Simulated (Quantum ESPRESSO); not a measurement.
# Gap and tunnelling decay at a withheld lattice constant: Na2S, antifluorite type

**Set-up.** Quantum ESPRESSO 7.5 (pw.x, pwcond.x with ikind = 0), PBE, GBRV ultrasoft, cubic crystals. κ is the slowest decay along [001] at mid-gap among three points across the current.

| a (Å) | gap on the mesh (eV) | κ (1/Å) |
| --- | --- | --- |
| 6.176 | 3.106 | 0.259 |
| 6.570 | 2.443 | 0.228 |
| 6.767 | 2.168 | 0.216 |
| 6.964 | 1.926 | 0.202 |

One more run was made and is withheld. What are gap and κ at a = 6.373 Å?

**Fit.** A line through the rows at 6.176 and 6.570 Å gives a gap of 3.106 + 0.500 × (2.443 − 3.106) = 2.77 eV and κ = 0.243 1/Å. The two-band model κ = 0.5123 √(m* E_g/4) needs m* = 0.329 at 6.176 Å; with that mass and the new gap, κ = 0.245 1/Å.

**Check.** The gap is 2.754 eV and κ = 0.244 1/Å. The line misses the gap by +0.020 eV and κ by −0.2 %; the two-band estimate misses κ by +0.3 %.

Caveats: The structure type is imposed. Local and semilocal gaps and decay constants are too small; no spin-orbit coupling. For an indirect gap m* is a fitting number alone.

Wall times in the study that this comes from, which may hold more runs than are used here (PBE, Na2S, 6 atoms), all on 4 MPI ranks of AMD EPYC 9R45 (Zen 5), shared host:

| program | run | k-mesh | cutoff | runs | wall time |
| --- | --- | --- | --- | --- | --- |
| Quantum ESPRESSO's pw.x | SCF | 6×6×4 | 40 Ry | 5 | 6.5 to 9.6 s each |
| Quantum ESPRESSO's pwcond.x | complex bands | – | – | 5 | 77 s to 1.9 min each |

Each time is that of one step. Some steps read the files of earlier runs, which need not all be listed here.
